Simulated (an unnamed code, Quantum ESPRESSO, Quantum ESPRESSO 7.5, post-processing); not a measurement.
## 1T-SrClI, 2 layers, AB stacking in an electric field

How does 1T-SrClI, 2 layers, AB stacking respond to a gate-like field without added charge?

Program: Quantum ESPRESSO 7.5. Level of theory: plane-wave DFT, PBE, GBRV ultrasoft pseudopotentials (geometry and cross-check by the unnamed code with PAW datasets; geometry under PBE-D3(BJ)). Results are calculated unless marked as measured.

This is a report of a sequence of runs, with most program output left out.

## Step 1: The starting structure

The cell holds 6 atoms: 2 I, 2 Sr and 2 Cl. Its edges and angles: a = 4.265 Å, b = 4.265 Å, c = 27.615 Å, α = 90.0°, β = 90.0°, γ = 120.0°. It derives from SrClI. Vacuum lies along c.

This sheet is a model structure: its symmetry is held, and its stability is not tested here.

## Step 2: Relaxation with the unnamed code

A relaxation in the unnamed code fixes the structure of this slab for the runs on it.

File input.yaml:

```yaml
crystal:
  lattice:
    - [4.265215, 0.0, 0.0]
    - [-2.1326075, 3.6937845426, 0.0]
    - [0.0, 0.0, 27.614956207]
  atoms:
    - { symbol: I, position: [0.6666666667, 0.3333333333, 0.307804218] }
    - { symbol: Sr, position: [0.0, 0.0, 0.3853008811] }
    - { symbol: Cl, position: [0.3333333333, 0.6666666667, 0.4402497694] }
    - { symbol: I, position: [0.0, 0.0, 0.5597502306] }
    - { symbol: Sr, position: [0.3333333333, 0.6666666667, 0.6372468937] }
    - { symbol: Cl, position: [0.6666666667, 0.3333333333, 0.692195782] }
kpoints:
  mp_grid: { grid: [6, 6, 1] }
hamiltonian:
  xc: pbe
  dispersion: d3bj
scf:
  occupations: { method: fermi_dirac, width: 0.05 }
  convergence: { dr2_threshold: 1.0e-08 }
efield:
  axis: 3
  dipole_correction: true
  ramp_position: 0.97
  ramp_width: 0.04
relax:
  f_tol: 0.01
  cell: { fix: [c, alpha, beta] }
output:
  write_potential: true
  write_density: true
  volumetric_format: npy
```

On the command line:

```sh
$ dft run input.yaml --threads 4 --pin off --max-ram 8192MiB --backend cpu --events-out ev --progress --plain --runs-dir out
```

The job ended after 20 s (4 threads of Arm Neoverse V2, shared host; peak memory 0.86 GiB; 75 s of CPU time).

Relaxation path:

```csv
step,energy less that of the first step (eV),largest force component (eV/Å),pressure (GPa),volume (Å³)
1,0.0000,0.3310,0.35,435.07
2,-0.1878,0.0516,0.33,461.19
3,-0.2526,0.1193,0.06,482.85
4,-0.2665,0.1284,0.06,494.47
5,-0.2709,0.0111,-0.01,498.54
6,-0.2710,0.0013,0.00,497.53
7*,-0.2726,0.0013,0.00,497.53
```

Relaxation steps marked * repeat the geometry before them on a plane-wave basis chosen anew for their cell, so energy and pressure can jump there.

Forces are held to the 6 operations that the run works with; a distortion that breaks them can't arise in this run.

```csv
cell as run,before,after,change
a (Å),4.265,4.561,+6.9 %
b (Å),4.265,4.561,+6.9 %
```

The atoms that moved most (Å, along periodic axes as changes of fractional coordinates times the final cell, across vacuum about the mean position):

```csv
atom,dx,dy,dz,length
I1,0.000,0.000,0.607,0.607
Cl6,0.000,0.000,-0.602,0.602
Sr2,0.000,0.000,0.390,0.390
Sr5,0.000,0.000,-0.388,0.388
I4,0.000,0.000,-0.157,0.157
Cl3,0.000,0.000,0.150,0.150
```

Final coordinates:

```cif
data_structure
_symmetry_space_group_name_H-M 'P 1'
_symmetry_Int_Tables_number 1
_cell_length_a 4.5611
_cell_length_b 4.5611
_cell_length_c 27.6150
_cell_angle_alpha 90.000
_cell_angle_beta 90.000
_cell_angle_gamma 120.000
_cell_volume 497.53
loop_
_atom_site_label
_atom_site_type_symbol
_atom_site_fract_x
_atom_site_fract_y
_atom_site_fract_z
_atom_site_occupancy
I1 I 0.66667 0.33333 0.32979 1
Sr2 Sr 0.00000 0.00000 0.39943 1
Cl3 Cl 0.33333 0.66667 0.44567 1
I4 I 0.00000 0.00000 0.55406 1
Sr5 Sr 0.33333 0.66667 0.62321 1
Cl6 Cl 0.66667 0.33333 0.67039 1
```

This step gave:

| Item | Value |
| --- | --- |
| free energy | -24286.8634 eV |
| Fermi energy | 0.1481 eV |
| gap by band count | 3.491 eV |
| symmetry operations | 6 |
| dipole along the normal | 0.1618 e·Å |
| vacuum level at the upper face over a Fermi level inside the gap | 3.590 eV |
| vacuum level at the lower face over a Fermi level inside the gap | 5.216 eV |

## Step 3: Ground state: no field

The zero-field run is the reference. tefield and dipfield are on already, so that all runs share k-points and boundary.

Level of this step: plane-wave DFT, PBE, GBRV ultrasoft pseudopotentials (Quantum ESPRESSO 7.5).

File f0.in:

```
&control
  prefix = 'f0'
  outdir = './out'
  pseudo_dir = './pseudo'
  calculation = 'scf'
  tprnfor = .true.
  tefield = .true.
  dipfield = .true.
/
&system
  ibrav = 0
  nat = 6
  ntyp = 3
  ecutwfc = 40
  ecutrho = 200
  occupations = 'smearing'
  smearing = 'fd'
  degauss = 0.004
  edir = 3
  emaxpos = 0.97
  eopreg = 0.04
  eamp = 0.0
/
&electrons
  conv_thr = 1e-09
  mixing_beta = 0.4
  electron_maxstep = 120
  mixing_mode = 'plain'
/
ATOMIC_SPECIES
  I   126.9045  i_pbe_v1.uspp.F.UPF
  Sr  87.6200  sr_pbe_v1.uspp.F.UPF
  Cl  35.4500  cl_pbe_v1.4.uspp.F.UPF
CELL_PARAMETERS angstrom
  4.56112481037920 -0.00000000000000 0.00000000000000
  -2.28056240518960 3.95004995561986 -0.00000000000000
  0.00000000000000 0.00000000000000 27.61495620700000
ATOMIC_POSITIONS crystal
  I   0.666666666667 0.333333333333 0.329785783797
  Sr  0.000000000000 0.000000000000 0.399427469307
  Cl  0.333333333333 0.666666666667 0.445671930491
  I   -0.000000000000 0.000000000000 0.554061580023
  Sr  0.333333333333 0.666666666667 0.623212338202
  Cl  0.666666666667 0.333333333333 0.670388672979
K_POINTS automatic
  6 6 1 0 0 0
```

On the command line:

```sh
$ OMP_NUM_THREADS=1 mpirun -n 4 pw.x -nk 2 -in f0.in > f0.out
```

Numbers from this step:

- free energy: -4613.5367 eV
- Fermi energy: 0.3635 eV
- dipole along the normal: 0.1629 e·Å
- valence top, on the run's zero: -1.905 eV
- conduction bottom, on the run's zero: 1.574 eV
- gap by band count: 3.479 eV

The run needed 12 iterations to bring the estimated error under 1e-09 Ry; the largest force on any atom, held or free, is 0.08 eV/Å.

## Step 4: Electrostatic potential

The vacuum level is read from the electrostatic potential (plot_num = 11), averaged over planes.

File f0.pot.in:

```
&inputpp
  prefix = 'f0'
  outdir = './out'
  filplot = 'f0.pot.dat'
  plot_num = 11
/
```

On the command line:

```sh
$ OMP_NUM_THREADS=1 mpirun -n 4 pp.x -in f0.pot.in > f0.pot.out
```

This step gave:

* slope of the potential above: 6.05e-6 eV/Å
* upper vacuum line continued to the top atoms, over the valence top: 5.326 eV
* slope of the potential below: -1.42e-5 eV/Å
* lower vacuum line continued to the bottom atoms, over the valence top: 6.962 eV
* vacuum level at the upper face over the valence top of the mesh: 5.326 eV
* vacuum level at the lower face over the valence top of the mesh: 6.962 eV

The vacuum is flat to 0.1 meV/Å, so its level is well defined. Inside the slab the curve depends on the local part of the pseudopotentials; only the vacuum level has a meaning of its own.

## Step 5: Band structure: no field

A bands run reads the converged density and follows the path given under K_POINTS.

f0.bands.in, as its differences from the input of step 3:

```diff
@@ -1,7 +1,6 @@
 &control
-  prefix = 'f0'
+  prefix = 'f0.bands'
   outdir = './out'
   pseudo_dir = './pseudo'
-  calculation = 'scf'
-  tprnfor = .true.
+  calculation = 'bands'
   tefield = .true.
@@ -22,8 +21,9 @@
   eamp = 0.0
+  nbnd = 30
 /
 &electrons
-  conv_thr = 1e-09
+  conv_thr = 1e-07
   mixing_beta = 0.4
   electron_maxstep = 120
-  mixing_mode = 'plain'
+  mixing_mode = 'local-TF'
 /
@@ -44,3 +44,7 @@
   Cl  0.666666666667 0.333333333333 0.670388672979
-K_POINTS automatic
-  6 6 1 0 0 0
+K_POINTS crystal_b
+4
+  0.0000000000 0.0000000000 0.0000000000 14
+  0.5000000000 0.0000000000 0.0000000000 14
+  0.3333333333 0.3333333333 0.0000000000 14
+  0.0000000000 0.0000000000 0.0000000000 1
```

On the command line:

```sh
$ cp -r out/f0.save out/f0.bands.save
$ cp out/f0.xml out/f0.bands.xml
$ OMP_NUM_THREADS=1 mpirun -n 4 pw.x -nk 4 -in f0.bands.in > f0.bands.out
```

Band numbers count within the set of bands kept for display. Electronic bands along the path, in eV, zero at the highest filled level of the SCF mesh; v1 is the highest filled band, c1 the lowest empty one:

```csv
point,v4,v3,v2,v1,c1,c2,c3,c4
Γ,-0.97,-0.61,0.00,0.00,3.48,4.35,4.38,4.38
halfway,-1.15,-0.79,-0.49,-0.19,3.79,4.33,4.65,4.95
M,-1.30,-1.18,-0.56,-0.35,3.51,4.46,5.14,5.51
halfway,-1.48,-1.10,-0.63,-0.54,3.86,4.80,4.89,5.30
K,-1.52,-0.97,-0.87,-0.59,4.31,4.63,5.06,5.23
halfway,-1.27,-0.86,-0.50,-0.32,4.01,4.39,4.65,4.92
Γ,-0.97,-0.61,0.00,0.00,3.48,4.35,4.38,4.38
```

Along this path the valence top lies at Γ and the conduction bottom at Γ.

## Step 6: Ground state: field 0.1 V/Å

eamp is the field in Hartree atomic units (1 a.u. = 51.42 V/Å). With dipfield on, it is the field in the vacuum beside an isolated sheet. The run starts from the density of the one before.

f1.in, as its differences from the input of step 3:

```diff
@@ -1,3 +1,3 @@
 &control
-  prefix = 'f0'
+  prefix = 'f1'
   outdir = './out'
@@ -21,3 +21,3 @@
   eopreg = 0.04
-  eamp = 0.0
+  eamp = 0.00194469
 /
@@ -28,2 +28,3 @@
   mixing_mode = 'plain'
+  startingpot = 'file'
 /
```

On the command line:

```sh
$ cp -r out/f0.save out/f1.save
$ OMP_NUM_THREADS=1 mpirun -n 4 pw.x -nk 2 -in f1.in > f1.out
```

Read from the output:

* free energy: -4613.5572 eV
* Fermi energy: 0.4114 eV
* dipole along the normal: 0.2471 e·Å
* valence top, on the run's zero: -2.033 eV
* conduction bottom, on the run's zero: 1.707 eV
* gap by band count: 3.739 eV

The dipole goes from 0.1629 to 0.2471 e Å, 0.8419 e Å per V/Å.

## Step 7: Electrostatic potential

File f1.pot.in:

```
&inputpp
  prefix = 'f1'
  outdir = './out'
  filplot = 'f1.pot.dat'
  plot_num = 11
/
```

On the command line:

```sh
$ OMP_NUM_THREADS=1 mpirun -n 4 pp.x -in f1.pot.in > f1.pot.out
```

This step gave:

| Quantity | Value |
| --- | --- |
| slope of the potential above | 0.1000 eV/Å |
| upper vacuum line continued to the top atoms, over the valence top | 5.529 eV |
| slope of the potential below | 0.09998 eV/Å |
| lower vacuum line continued to the bottom atoms, over the valence top | 7.070 eV |

The slope in the vacuum is 0.100 eV/Å for an applied 0.10 V/Å, as it should be.

## Step 8: SCF with pw.x: field 0.2 V/Å

f2.in, as its differences from the input of step 6:

```diff
@@ -1,3 +1,3 @@
 &control
-  prefix = 'f1'
+  prefix = 'f2'
   outdir = './out'
@@ -21,3 +21,3 @@
   eopreg = 0.04
-  eamp = 0.00194469
+  eamp = 0.00388938
 /
```

On the command line:

```sh
$ cp -r out/f0.save out/f2.save
$ OMP_NUM_THREADS=1 mpirun -n 4 pw.x -nk 2 -in f2.in > f2.out
```

This step gave:

| Property | Result |
| --- | --- |
| free energy | -4613.5862 eV |
| Fermi energy | -0.785 eV |
| dipole along the normal | 0.3314 e·Å |
| valence top, on the run's zero | -2.161 eV |
| conduction bottom, on the run's zero | 1.807 eV |
| gap by band count | 3.967 eV |

The dipole goes from 0.1629 to 0.3314 e Å, 0.8428 e Å per V/Å.

## Step 9: Electrostatic potential

File f2.pot.in:

```
&inputpp
  prefix = 'f2'
  outdir = './out'
  filplot = 'f2.pot.dat'
  plot_num = 11
/
```

On the command line:

```sh
$ OMP_NUM_THREADS=1 mpirun -n 4 pp.x -in f2.pot.in > f2.pot.out
```

This step gave:

* slope of the potential above: 0.2000 eV/Å
* upper vacuum line continued to the top atoms, over the valence top: 5.732 eV
* slope of the potential below: 0.2000 eV/Å
* lower vacuum line continued to the bottom atoms, over the valence top: 7.179 eV

The slope in the vacuum is 0.200 eV/Å for an applied 0.20 V/Å, as it should be.

## Step 10: Band structure: field 0.2 V/Å

f2.bands.in, as its differences from the input of step 5:

```diff
@@ -1,3 +1,3 @@
 &control
-  prefix = 'f0.bands'
+  prefix = 'f2.bands'
   outdir = './out'
@@ -20,3 +20,3 @@
   eopreg = 0.04
-  eamp = 0.0
+  eamp = 0.00388938
   nbnd = 30
```

On the command line:

```sh
$ cp -r out/f2.save out/f2.bands.save
$ cp out/f2.xml out/f2.bands.xml
$ OMP_NUM_THREADS=1 mpirun -n 4 pw.x -nk 4 -in f2.bands.in > f2.bands.out
```

Read from the output:

* valence top, on the run's zero: -2.160 eV

Band numbers count within the set of bands kept for display. The electronic bands at the labelled points (eV, zero at the highest filled level of the SCF mesh; v1 is the highest filled band, c1 the lowest empty one):

```csv
point,v4,v3,v2,v1,c1,c2,c3,c4
Γ,-0.57,-0.56,0.00,0.00,4.01,4.66,4.86,4.86
halfway,-0.78,-0.76,-0.47,-0.19,4.27,4.76,4.91,5.37
M,-1.09,-0.91,-0.56,-0.36,3.97,4.56,5.67,5.83
halfway,-1.12,-1.01,-0.63,-0.54,4.33,4.91,5.38,5.76
K,-1.16,-0.94,-0.86,-0.60,4.78,5.14,5.31,5.55
halfway,-0.89,-0.83,-0.48,-0.33,4.48,4.91,4.97,5.22
Γ,-0.57,-0.56,0.00,0.00,4.01,4.66,4.86,4.86
```

Upper empty bands that drop with the field can be states of the vacuum, held by the sawtooth; they depend on the cell's width.

Along this path the valence top lies at Γ and the conduction bottom at M.

## Step 11: Self-consistent run: field -0.2 V/Å

f3.in, as its differences from the input of step 8:

```diff
@@ -1,3 +1,3 @@
 &control
-  prefix = 'f2'
+  prefix = 'f3'
   outdir = './out'
@@ -21,3 +21,3 @@
   eopreg = 0.04
-  eamp = 0.00388938
+  eamp = -0.00388938
 /
```

On the command line:

```sh
$ cp -r out/f0.save out/f3.save
$ OMP_NUM_THREADS=1 mpirun -n 4 pw.x -nk 2 -in f3.in > f3.out
```

This step gave:

```
free energy                          : -4613.5210 eV
Fermi energy                         : -0.1912 eV
dipole along the normal              : -0.005684 e·Å
valence top, on the run's zero       : -1.653 eV
conduction bottom, on the run's zero : 1.220 eV
gap by band count                    : 2.873 eV
```

The dipole goes from 0.1629 to -0.0057 e Å, 0.8429 e Å per V/Å.

## Step 12: Electrostatic potential

File f3.pot.in:

```
&inputpp
  prefix = 'f3'
  outdir = './out'
  filplot = 'f3.pot.dat'
  plot_num = 11
/
```

On the command line:

```sh
$ OMP_NUM_THREADS=1 mpirun -n 4 pp.x -in f3.pot.in > f3.pot.out
```

Numbers from this step:

```
slope of the potential above                                          : -0.2000 eV/Å
upper vacuum line continued to the top atoms, over the valence top    : 4.926 eV
slope of the potential below                                          : -0.2000 eV/Å
lower vacuum line continued to the bottom atoms, over the valence top : 6.750 eV
```

The slope in the vacuum is -0.200 eV/Å for an applied -0.20 V/Å, as it should be.

Each curve counts from the valence top of its own run.

The potential energy (potential at 0 V/Å) oscillates, so the rows of the table below give means over windows of 1.78 Å about each position, cut where the curve ends. Its maxima inside the range that stand out by 2 % of the span (Å: eV): 3.8: 6.96, 10.1: 0.395, 11.7: -3.23, 13.7: 5.48, 16.3: -0.700, 17.9: -3.80. Its minima: 9.1: -7.33, 11.0: -10.2, 12.2: -5.86, 15.3: -8.33, 17.3: -11.0, 18.4: -6.65.

The runs together. The potential energy by z; means over each step:

```csv
z (Å),potential at 0 V/Å (eV),potential at 0.1 V/Å (eV),potential at 0.2 V/Å (eV),potential at -0.2 V/Å (eV)
0.89,6.93,6.25,5.58,8.28
2.67,6.96,6.43,5.89,8.04
4.45,6.96,6.60,6.25,7.68
6.23,6.94,6.76,6.58,7.31
8.01,3.18,3.14,3.10,3.26
9.79,-3.53,-3.52,-3.51,-3.54
11.57,-6.40,-6.35,-6.30,-6.51
13.35,3.31,3.43,3.55,3.07
15.13,-3.86,-3.67,-3.48,-4.25
16.91,-5.88,-5.65,-5.43,-6.34
18.69,-2.18,-1.90,-1.61,-2.75
20.47,5.18,5.58,5.98,4.38
22.25,5.33,5.90,6.48,4.18
24.03,5.33,6.08,6.84,3.82
25.81,5.33,6.26,7.19,3.47
```

## Step 13: Bands along a path: field -0.2 V/Å

f3.bands.in, as its differences from the input of step 10:

```diff
@@ -1,3 +1,3 @@
 &control
-  prefix = 'f2.bands'
+  prefix = 'f3.bands'
   outdir = './out'
@@ -20,3 +20,3 @@
   eopreg = 0.04
-  eamp = 0.00388938
+  eamp = -0.00388938
   nbnd = 30
```

On the command line:

```sh
$ cp -r out/f3.save out/f3.bands.save
$ cp out/f3.xml out/f3.bands.xml
$ OMP_NUM_THREADS=1 mpirun -n 4 pw.x -nk 4 -in f3.bands.in > f3.bands.out
```

Numbers from this step:

| Item | Value |
| --- | --- |
| gap by band count | 2.872 eV |

Band numbers count within the set of bands kept for display. Electronic bands along the path, in eV, zero at the highest filled level of the SCF mesh; v1 is the highest filled band, c1 the lowest empty one:

```csv
point,v4,v3,v2,v1,c1,c2,c3,c4
Γ,-1.37,-0.64,0.00,0.00,2.87,3.72,3.91,3.91
halfway,-1.55,-0.79,-0.51,-0.19,3.30,3.67,4.31,4.46
M,-1.68,-1.20,-0.56,-0.35,3.04,4.37,4.59,4.98
halfway,-1.82,-1.13,-0.62,-0.53,3.38,4.37,4.69,4.81
K,-1.87,-0.98,-0.88,-0.58,3.83,4.12,4.60,5.09
halfway,-1.66,-0.86,-0.51,-0.32,3.53,3.78,4.10,4.61
Γ,-1.37,-0.64,0.00,0.00,2.87,3.72,3.91,3.91
```

Upper empty bands that drop with the field can be states of the vacuum, held by the sawtooth; they depend on the cell's width.

Along this path the valence top lies at Γ and the conduction bottom at Γ.

## Step 14: Density by pp.x

plot_num = 0 writes the valence density.

File f0.rho.in:

```
&inputpp
  prefix = 'f0'
  outdir = './out'
  filplot = 'f0.rho.dat'
  plot_num = 0
/
```

On the command line:

```sh
$ OMP_NUM_THREADS=1 mpirun -n 4 pp.x -in f0.rho.in > f0.rho.out
```

This step gave:

- electrons by integration: 48.00 e

The valence density, planar mean oscillates, so the rows of the table below give means over windows of 2.3 Å about each position, cut where the curve ends. Its maxima inside the range that stand out by 2 % of the span (Å: e/Å³): 9.1: 0.215, 10.8: 0.361, 11.4: 0.404, 15.3: 0.215, 16.9: 0.362, 17.6: 0.397. Its minima: 10.0: 0.180, 10.9: 0.353, 13.7: 0.0367, 16.2: 0.182, 17.1: 0.350.

Mean over planes. Table of valence density, planar mean by z; means over each step:

```csv
z (Å),"valence density, planar mean (e/Å³)"
3.45,4.5e-7
5.75,4.5e-4
8.05,0.0959
10.35,0.273
12.65,0.212
14.95,0.155
17.25,0.315
19.55,0.107
21.85,1.8e-4
24.15,0
```

Valence density in the ca plane at fractional y = 0.000, with atoms of Sr and I within 0.2 Å of it. It is the smooth field of the valence electrons, not physical close to the nuclei.

Values in e/Å³, 7 rows by 16 columns, each cell a mean:
```
0.0 0.0 0.0 0.0 0.0 0.0 0.0 0.1 1.4 1.8 0.2 0.0 0.4 0.5 0.4 0.1
0.0 0.0 0.0 0.0 0.0 0.0 0.0 0.1 0.2 0.4 0.1 0.0 0.2 0.5 0.2 0.0
0.0 0.0 0.0 0.0 0.0 0.0 0.1 0.2 0.1 0.1 0.1 0.0 0.0 0.1 0.1 0.1
0.0 0.0 0.0 0.0 0.0 0.0 0.1 0.2 0.1 0.1 0.1 0.0 0.0 0.0 0.1 0.1
0.0 0.0 0.0 0.0 0.0 0.0 0.1 0.1 0.1 0.1 0.1 0.0 0.1 0.2 0.1 0.1
0.0 0.0 0.0 0.0 0.0 0.0 0.0 0.1 0.5 0.9 0.1 0.0 0.3 0.6 0.3 0.0
0.0 0.0 0.0 0.0 0.0 0.0 0.0 0.1 1.5 1.3 0.2 0.1 0.5 0.8 0.4 0.1
```
Columns run along c (16.0 Å, from fractional 0.07 to 0.65 of the cell), rows up along a (4.6 Å). Atoms in or near the plane, at fractional coordinates: Sr at (0.40, 0.00), I at (0.55, 0.00).

The density integrates to 48.000 electrons, as the 48 of the input ask.

## Step 15: Valence density

File f2.rho.in:

```
&inputpp
  prefix = 'f2'
  outdir = './out'
  filplot = 'f2.rho.dat'
  plot_num = 0
/
```

On the command line:

```sh
$ OMP_NUM_THREADS=1 mpirun -n 4 pp.x -in f2.rho.in > f2.rho.out
```

## Step 16: Charge moved by a field of 0.2 V/Å

Numbers from this step:

* largest charge moved across a plane: 9.79e-4 e/Å²
* dipole step: -1.693 eV

The planar mean by z:

```csv
z (Å),planar mean (e/Å³)
3,2.1e-8
4,2.4e-7
5,2.7e-6
6,2.7e-5
7,2.0e-4
8,6.7e-4
9,1.6e-4
10,-2.4e-4
11,2.5e-5
12,-7.5e-5
13,-3.7e-4
14,3.8e-4
15,2.3e-4
16,-1.4e-4
17,-6.4e-5
18,-6.9e-6
19,-3.9e-4
20,-3.1e-4
21,-4.1e-5
22,-3.5e-6
23,-2.6e-7
24,-1.9e-8
```

The running integral, electrons below z by z:

```csv
z (Å),"running integral, electrons below z (e/Å²)"
3,1.0e-8
4,1.1e-7
5,1.3e-6
6,1.3e-5
7,1.1e-4
8,5.9e-4
9,9.6e-4
10,9.0e-4
11,7.4e-4
12,7.7e-4
13,5.6e-4
14,5.4e-4
15,9.2e-4
16,9.4e-4
17,7.3e-4
18,8.0e-4
19,6.2e-4
20,1.4e-4
21,1.5e-5
22,1.2e-6
23,8.5e-8
```

## Step 17: Polarisability from the dipole between 0 and 0.1 V/A

Read from the output:

```
change of slope in the vacuum : 0.10000 eV/Å
polarisability a cell         : 12.12 Å³
sheet polarisability 4πα/A    : 8.456 Å
```

The change of the potential energy, second field less first by z:

```csv
z (Å),"change of the potential energy, second field less first (eV)"
0,-0.478
1,-0.857
2,-0.757
3,-0.657
4,-0.557
5,-0.457
6,-0.357
7,-0.261
8,-0.187
9,-0.159
10,-0.146
11,-0.119
12,-0.0883
13,-0.0523
14,0.00418
15,0.0379
16,0.0514
17,0.0761
18,0.107
19,0.139
20,0.204
21,0.298
22,0.397
23,0.497
24,0.597
25,0.697
26,0.797
27,0.527
```

## Step 18: Dipole against field

Table of dipole along the normal, dipole moment by applied field:

```csv
applied field (V/Å),"dipole along the normal, dipole moment (e·Å)"
-0.200,-0.00568
0.000,0.163
0.100,0.247
0.200,0.331
```

(Continued in part 2 of 2.)

[Logs are printed without paths, hosts, clocks, repeated set-up lines and the standing remarks that a program may print on its own settings, such as how far it seeks lower states.]

[Hosts, paths, dates, database ids (printed as entryN), source tags and the programs' standing remarks are cut or masked in the printed files.]

[Maps of the electrostatic potential energy from the unnamed code leave out the sawtooth potential of an applied field or a dipole correction, so their vacuum need not be flat; planar profiles and work functions include it.]
